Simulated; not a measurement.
# Screened interactions in TaTl2Cl6 (started from the K2PtCl6 type) (Fm-3m)

Aim: U, U′ and J for the Ta t2g shell of TaTl2Cl6 (started from the K2PtCl6 type) (Fm-3m).

Program: an electronic-structure code. Level of theory: non-magnetic PBE, then constrained RPA, plane waves, PAW. Results are calculated unless marked as measured.

The structure was built from a prototype and need not be the compound's stable phase.

## (1) Set-up

Symmetry: Fm-3m, No. 225, cubic system. The conventional cell has a = 10.161 Å, b = 10.161 Å, c = 10.161 Å, α = 90.00°, β = 90.00°, γ = 90.00°. Nearest to Tl lie 12 Cl at 3.59 Å. Nearest to Ta lie 6 Cl at 2.41 Å. Cl has 1 Ta at 2.41 Å nearest. Farther neighbours and most contacts between anions are not listed.

Coordinates:

```cif
data_structure
_symmetry_space_group_name_H-M 'Fm-3m'
_symmetry_Int_Tables_number 225
_cell_length_a 10.1609
_cell_length_b 10.1609
_cell_length_c 10.1609
_cell_angle_alpha 90.000
_cell_angle_beta 90.000
_cell_angle_gamma 90.000
_cell_volume 1049.04
loop_
_atom_site_label
_atom_site_type_symbol
_atom_site_symmetry_multiplicity
_atom_site_Wyckoff_symbol
_atom_site_fract_x
_atom_site_fract_y
_atom_site_fract_z
_atom_site_occupancy
Tl1 Tl 8 c 0.75000 0.25000 0.75000 1
Ta1 Ta 4 a 0.00000 0.00000 0.00000 1
Cl1 Cl 24 e 0.73717 0.50000 0.00000 1
```

The structure was relaxed with PBE. The structure type comes from a generator and need not be one that this composition takes. The structure was generated from a model, not taken from a measurement. The runs that relaxed it are not among those shown. The program's search for lower electronic states was switched off, so nothing shows that the state found is the lowest. Spin-orbit coupling is left out unless a step names it. The default PAW set here is soft_2. Its files were made with PBE.

## (2) PBE bands and orbital weights

This step: DFT, PBE, plane waves, PAW.

File input.yaml:

```yaml
crystal:
  lattice:
    - [5.08043442, 0.0, 5.08043442]
    - [5.08043442, 5.08043442, 0.0]
    - [0.0, 5.08043442, 5.08043442]
  atoms:
    - { symbol: Tl, position: [0.25, 0.25, 0.25] }
    - { symbol: Tl, position: [0.75, 0.75, 0.75] }
    - { symbol: Ta, position: [0.0, 0.0, 0.0] }
    - { symbol: Cl, position: [0.237167005, 0.237167005, 0.762832995] }
    - { symbol: Cl, position: [0.762832995, 0.762832995, 0.237167005] }
    - { symbol: Cl, position: [0.237167005, 0.762832995, 0.237167005] }
    - { symbol: Cl, position: [0.762832995, 0.237167005, 0.762832995] }
    - { symbol: Cl, position: [0.762832995, 0.237167005, 0.237167005] }
    - { symbol: Cl, position: [0.237167005, 0.762832995, 0.762832995] }
kpoints:
  mp_grid: { grid: [4, 4, 4] }
  band_path:
    path:
      - [[0.0, 0.0, 0.0], [0.5, 0.0, 0.5], [0.625, 0.25, 0.625]]
      - [[0.375, 0.375, 0.75], [0.0, 0.0, 0.0], [0.5, 0.5, 0.5], [0.5, 0.25, 0.75], [0.5, 0.0, 0.5]]
    npoints: 10
hamiltonian:
  xc: pbe
scf:
  occupations: { method: gaussian, width: 0.08 }
  n_extra_bands: 19
  max_iter: 150
  lower_state_search: "off"
output:
  eigenvalues: true
  forces: true
  stress: true
  fatbands: true
  write_density: true
  write_potential: true
  elf: true
  volumetric_format: npy
```

Launch:

```
dft run input.yaml --threads 4 --pin off --max-ram 14745MiB --backend cpu --events-out ev --progress --plain --runs-dir out
```

Numbers of over 12 decimals in the logs are rounded to 6 here.

Output:

```text
scf.n_extra_bands = 19 over 41 filled bands (N_el = 81.0): the run solves 60 bands
Engine: dft, aarch64-unknown-linux-gnu
Pseudopotentials: kind: paw
Pseudopotential: Tl, paw, valence charge 13, recommended cutoff 420 eV (normal), Tl.paw
Pseudopotential: Ta, paw, valence charge 13, recommended cutoff 420 eV (normal), Ta.paw
Pseudopotential: Cl, paw, valence charge 7, recommended cutoff 420 eV (normal), Cl.paw
Functional definition: PBE
  parameter kappa = 0.804
  parameter beta = 0.066725
  exchange = pbe_x(kappa = kappa, mu = beta*pi^2/3)
  correlation = pbe_c(beta = beta)
Crystal: 9 atoms, lattice volume = 262.260 Å³
Basis set: ecut = 420 eV, 5065 PW (Γ), exchange–correlation on 100×100×100 points (8 copies of the dense FFT grid, shifted against one another)
Bands: 60, of which v1, the nominal top of the filled ones, is band 41 counted from 1 (40 counted from 0)
Symmetry: 48 space group operations
Space group: Fm-3m (ITA 225), of the structure as read, at distance tolerance 6.4e-5 Å
k-points: 8 of 64
Non-local potential: Tl, projectors of the file, l = 0: 2, l = 1: 2, l = 2: 2, l = 3: 1
Non-local potential: Ta, projectors of the file, l = 0: 3, l = 1: 2, l = 2: 2, l = 3: 1
Non-local potential: Cl, projectors of the file, l = 0: 2, l = 1: 2, l = 2: 2
PAW form: soft (Blöchl's): semilocal exchange-correlation on the pseudo side does not see the compensation charge
PAW one-centre angular grid: Tl, 590 points (default); XC on 64 Gauss nodes
PAW one-centre angular grid: Ta, 590 points (default); XC on 64 Gauss nodes
PAW one-centre angular grid: Cl, 110 points (default); XC on 64 Gauss nodes
Initial density: superposition of atomic densities (neutral atoms: chi_scale 0, normalization atom), corrected by the library's trained network
Initial wavefunctions: pseudopotential atomic-orbital guess
Functional: x = pbe(κ = 0.804, μ = 0.219515), c = pbe(β = 0.066725)
SCF iter   1: F=—  HF=-39308.206261 eV  |F-HF|=—  |Δ(HF+E_count)|=         —  Δρ=1.56e-3  dr2=1.46e-2  ethr=1.77e-3  ⟨swp⟩=6.9  Hψ=2173  notcnv=0  defer=33
preconditioner: auto → LDOS  [insulator: Δε(μ)=0.091 eV  Ē_g=12.967 eV  σ=0.080 eV  W_gap=0.57  n_scr=58 (ndim 8)  ℏωp=19.6 eV  f_vac=0.037  D(μ)=8.14/eV (n_scr^D=58)  ε∞_Penn≈3.3  β→1.0]
SCF iter   2: F=—  HF=-39308.204324 eV  |F-HF|=—  |Δ(HF+E_count)|=   1.94e-3  Δρ=1.15e-3  dr2=1.12e-2  ethr=1.81e-5  ⟨swp⟩=2.1  Hψ=694  notcnv=0  defer=48
SCF iter   3: F=—  HF=-39308.203432 eV  |F-HF|=—  |Δ(HF+E_count)|=   8.92e-4  Δρ=9.81e-4  dr2=5.01e-3  ethr=1.39e-5  ⟨swp⟩=2.0  Hψ=550  notcnv=0  defer=48
SCF iter   4: F=—  HF=-39308.202340 eV  |F-HF|=—  |Δ(HF+E_count)|=   1.09e-3  Δρ=4.25e-4  dr2=1.06e-3  ethr=6.18e-6  ⟨swp⟩=2.1  Hψ=673  notcnv=0  defer=48
SCF iter   5: F=—  HF=-39308.202171 eV  |F-HF|=—  |Δ(HF+E_count)|=   1.69e-4  Δρ=8.80e-5  dr2=3.95e-5  ethr=1.30e-6  ⟨swp⟩=2.1  Hψ=574  notcnv=0  defer=48
SCF iter   6: F=—  HF=-39308.201997 eV  |F-HF|=—  |Δ(HF+E_count)|=   1.74e-4  Δρ=1.75e-5  dr2=8.27e-7  ethr=4.88e-8  ⟨swp⟩=2.1  Hψ=592  notcnv=0  defer=48
SCF iter   7: F=-39308.201997 eV  HF=-39308.201997 eV  |F-HF|=3.01e-9  |Δ(HF+E_count)|=   3.20e-7  Δρ=1.92e-6  dr2=1.71e-8  ethr=1.23e-10  ⟨swp⟩=16.6  Hψ=3949  notcnv=0
SCF 1 converged in 7 iterations: F = -39308.201997 eV  dr2 = 1.71e-8
  greatest PAW one-centre occupation: 0.999 electrons in one spin orbital (limit 2), on the Ta atom at site 2 (counted from 0), in its partial waves of l = 0
NSCF: frozen V_eff on 62 k-points
SCF converged after 7 iterations
Free energy (F): -39308.201997 eV
Harris-Foulkes:  -39308.201997 eV  (|F-HF|=3.01e-9)
Internal energy: -39308.175838 eV  (E = F + TS)
E sigma→0 (E₀):  -39308.188918 eV
Entropy (-TS):   -0.026159 eV (-2.907 meV/atom)
Fermi energy:    6.072240 eV
--- Per-component energies (eV) ---
  E_band       = -513.009411
  E_kinetic    = 1989.996741
  E_local      = -5186.306702  (includes V_loc(G=0)·N_el)
  E_nonlocal   = 820.205082
  E_hartree    = 1855.035633
  E_xc         = -1320.585954
  E_vxc        = -1216.416606  (∫ρ·V_xc dr)
  E_paw        = -32674.847578  (= ΣΔE_a)
  E_vpaw       = -630.564711  (= ΣTr[D̂ρ^β])
  E_aug_tail   = 0.000756  (compensation charges beyond the density's cutoff)
  E_ewald      = -4791.673816
  E_smearing   = -0.026159  (= −TS)
  E_closure    = 0.000000  (closes the sum)
  Σ components = -39308.201997   (vs F -39308.201997, Δ=0.00e0)
--- Forces (eV/Å), atoms counted from 1 ---
  atom   1  Tl    -0.00000000    -0.00000000     0.00000000
  atom   2  Tl     0.00000000     0.00000000    -0.00000000
  atom   3  Ta    -0.00000000    -0.00000000    -0.00000000
  atom   4  Cl     0.01074224     0.00000000     0.00000000
  atom   5  Cl    -0.01074224    -0.00000000     0.00000000
  atom   6  Cl    -0.00000000    -0.00000000     0.01074224
  atom   7  Cl    -0.00000000    -0.00000000    -0.01074224
  atom   8  Cl    -0.00000000     0.01074224    -0.00000000
  atom   9  Cl     0.00000000    -0.01074224     0.00000000
  max |Σ_I F_I| component: 1.50e-17 eV/Å
--- Stress (GPa, compression-positive) ---
        0.043707       0.000000      -0.000000
       -0.000000       0.043707       0.000000
        0.000000       0.000000       0.043707
  P = ⅓ Tr σ = 0.0437 GPa (0.437 kbar)
--- Band table (eV; the first three rows and the last of 8) ---
  k-point 0: bands = [... 37 lower, 2.6688, 2.6688, 2.6688, 5.8720, 5.8720, 5.8720, 9.1282, 9.1282, ... 15 higher]
  k-point 1: bands = [... 37 lower, 2.5223, 2.5223, 2.5751, 5.9926, 6.0380, 6.0380, 8.2263, 8.3711, ... 15 higher]
  k-point 2: bands = [... 37 lower, 2.3235, 2.3235, 2.4432, 6.1315, 6.2030, 6.2030, 7.4697, 7.6454, ... 15 higher]
  k-point 7: bands = [... 37 lower, 2.3110, 2.4177, 2.4177, 6.3185, 6.3185, 6.5038, 7.4076, 7.5860, ... 15 higher]
```

The job ended after 13 s (4 threads of Arm Neoverse V1, shared host; peak memory 0.93 GiB).

This step gave:

```
pressure : 0.04371 GPa
```

Electronic bands along the path, in eV, zero at the Fermi level:

```tsv
point	band 37	band 38	band 39	band 40	band 41	band 42	band 43	band 44
Γ	-3.79	-3.40	-3.40	-3.40	-0.20	-0.20	-0.20	3.06
halfway	-3.77	-3.67	-3.67	-3.40	-0.11	0.08	0.08	1.82
X	-3.85	-3.85	-3.55	-3.40	0.06	0.43	0.43	0.88
halfway	-3.90	-3.85	-3.58	-3.43	0.08	0.42	0.42	0.96
U	-3.86	-3.83	-3.68	-3.52	0.12	0.37	0.37	1.20
jump to K	-3.86	-3.83	-3.68	-3.52	0.12	0.37	0.37	1.20
halfway	-3.78	-3.63	-3.60	-3.52	0.00	0.03	0.04	1.96
Γ	-3.79	-3.40	-3.40	-3.40	-0.20	-0.20	-0.20	3.06
halfway	-3.81	-3.55	-3.55	-3.50	-0.08	-0.03	-0.03	2.15
L	-3.79	-3.75	-3.75	-3.63	0.06	0.13	0.13	1.40
halfway	-3.82	-3.78	-3.69	-3.65	0.16	0.18	0.28	1.51
W	-3.76	-3.76	-3.65	-3.65	0.25	0.25	0.43	1.34
halfway	-3.90	-3.85	-3.61	-3.47	0.11	0.38	0.43	1.03
X	-3.85	-3.85	-3.55	-3.40	0.06	0.43	0.43	0.88
```

Of the projections kept (Ta 5d, Cl 3p), the largest for each band there; the rest of the weight can lie on other orbitals:

```tsv
point	band 37	band 38	band 39	band 40	band 41	band 42	band 43	band 44
Γ	Cl 3p 0.97	Cl 3p 1.00	Cl 3p 1.00	Cl 3p 1.00	Ta 5d 0.75	Ta 5d 0.75	Ta 5d 0.75	Cl 3p 0.20
X	Cl 3p 0.99	Cl 3p 0.99	Cl 3p 0.75	Cl 3p 1.00	Ta 5d 0.73	Ta 5d 0.75	Ta 5d 0.75	Ta 5d 0.01
U	Cl 3p 0.99	Cl 3p 0.99	Cl 3p 0.75	Cl 3p 0.99	Ta 5d 0.72	Ta 5d 0.75	Ta 5d 0.73	Cl 3p 0.05
K	Cl 3p 0.99	Cl 3p 0.99	Cl 3p 0.75	Cl 3p 0.99	Ta 5d 0.72	Ta 5d 0.75	Ta 5d 0.73	Cl 3p 0.05
Γ	Cl 3p 0.97	Cl 3p 1.00	Cl 3p 1.00	Cl 3p 1.00	Ta 5d 0.75	Ta 5d 0.75	Ta 5d 0.75	Cl 3p 0.20
L	Cl 3p 0.98	Cl 3p 0.97	Cl 3p 0.97	Cl 3p 1.00	Ta 5d 0.65	Ta 5d 0.74	Ta 5d 0.74	Cl 3p 0.03
```

Electrostatic potential energy in the ac plane of the conventional cell at fractional y = 0.000, with atoms of Ta and Cl within 0.2 Å of it. With pseudopotentials it is smooth inside the atoms' cores, unlike the true potential.

Values in eV, 13 rows by 16 columns, each cell a mean:
```
-41 -13  -3 -30 -26   3  10  10  10  10   7 -18 -34  -9  -6 -36
 -5   4   8   7   7   9  10   9   8  10  10   8   6   8   5  -3
-37  -3   9   9   9   9   6 -16 -22   2   9   9   9   9   3 -30
-35  -2   9   9   9   9   2 -37 -44  -7   9   9   9   9   4 -28
  5   9  10   9   9   9   6  -5  -8   4   9   9   9  10   9   6
 10  10   8  -8 -20  -2  -2 -25 -29  -7   2 -17 -14   6  10  10
 10  10   5 -30 -48 -18 -10 -46 -50 -20  -8 -44 -40   0  10  10
 10  10   9  -1  -9   3   1 -16 -20  -3   4  -7  -5   8  10  10
  0   8  10   9   9   9   6 -11 -16   3   9   9   9  10   9   2
-42  -5   9   9   9   9   1 -39 -46  -7   9   9   9   9   2 -35
-28   0   9   9   9  10   7  -7 -11   5   9   9   9   9   5 -22
 -9   2   7   3   4   9  10   9   9  10   9   6   2   6   4  -6
-47 -17  -6 -38 -35   1  10  10  10  10   6 -25 -42 -14  -8 -42
```
Columns run along a (10.2 Å; values clipped at the 3rd and 97th percentile), rows up along c (10.2 Å), edges of the conventional cell, whose origin can differ from the input's. Atoms in or near the plane, at fractional coordinates: Ta at (0.00, 0.00), Ta at (0.50, 0.50), Cl at (0.24, 0.00), Cl at (0.74, 0.50), Cl at (0.26, 0.50), Cl at (0.76, 0.00), Cl at (0.00, 0.24), Cl at (0.50, 0.74), Cl at (0.00, 0.76), Cl at (0.50, 0.26).

ELF in the ac plane of the conventional cell at fractional y = 0.000, with atoms of Ta and Cl within 0.2 Å of it. It is the smooth field of the valence electrons, not physical close to the nuclei.

Ten even steps from '_' (0.00) to '@' (0.88), each cell a mean:
```
++##++--%%@@####@@@@##--__________..++%%@@%%**%%@@**--##**
**++::::**@@@@@@@@%%++..____________--##@@@@@@@@%%==..==**
==--::..::++##%%##++..__..::==--::____--**%%%%##==....----
@@%%##--....::--::____::++##%%%%##==..__..----..__..++%%%%
##@@@@##::__________::**@@@@@@@@@@%%==__________..==%%@@%%
==%%@@%%==__________==%%@@@@**##@@@@**::________::**@@@@**
%%@@@@%%--__________--%%@@%%==**@@@@**..________..**@@@@%%
@@@@%%++..__________..++%%@@%%@@@@##--____________--##@@@@
##**--____::==**++::..::++**####**--....--++++--..__::++**
::..____::##@@@@@@##==....::----::..::**%%@@@@%%++..____..
______::**@@@@@@@@@@##----######++::++@@@@@@@@@@%%==______
______--%%@@@@++++%%%%--++##::==##--**@@##==##@@@@**..____
______--##@@@@####@@%%--++##==**##--**@@%%**%%@@@@++..____
______..++%%@@@@@@@@**::::++****--..==%%@@@@@@@@##--______
==::..__..++##%%##++::..::--==----::::==##%%%%**--____::--
%%##++::__..::--::..__--##%%@@%%%%++..__::----..____==##%%
@@@@@@**::__________::##@@@@##%%@@%%==..__________==%%@@@@
**@@@@%%==__________==%%@@%%==**@@@@**::________::**@@@@##
++%%@@%%--__________--%%@@@@%%@@@@@@**..________..**@@@@**
%%@@%%++..__________..++%%@@@@@@@@##::____________--##@@@@
##**++::..::++**==::__..--**##**++..__..--++++==....--**##
--::....==##@@@@@@##--____..::..____..++%%@@@@%%**::..::--
####----##@@@@@@@@@@**::____________==%%@@@@@@@@%%++::++##
::**++--%%%%++++%%@@##--__________..**@@@@##==##@@**--##==
```
Columns run along a (10.2 Å), rows up along c (10.2 Å), edges of the conventional cell, whose origin can differ from the input's. Atoms in or near the plane, at fractional coordinates: Ta at (0.00, 0.00), Ta at (0.50, 0.50), Cl at (0.24, 0.00), Cl at (0.74, 0.50), Cl at (0.26, 0.50), Cl at (0.76, 0.00), Cl at (0.00, 0.24), Cl at (0.50, 0.74), Cl at (0.00, 0.76), Cl at (0.50, 0.26).

(Part 1 of 2 ends here.)

[Paths, hosts, dates, memory and timing lines, banners, echoed tables and standing remarks are left out of the program output.]

[Logs are printed without paths, hosts, clocks, repeated set-up lines and the standing remarks that a program may print on its own settings, such as how far it seeks lower states.]

[Runs of the session that timed out or met a known fault of the program may be left out.]

[Hosts, paths, dates, database ids (printed as entryN), source tags and the programs' standing remarks are cut or masked in the printed files.]
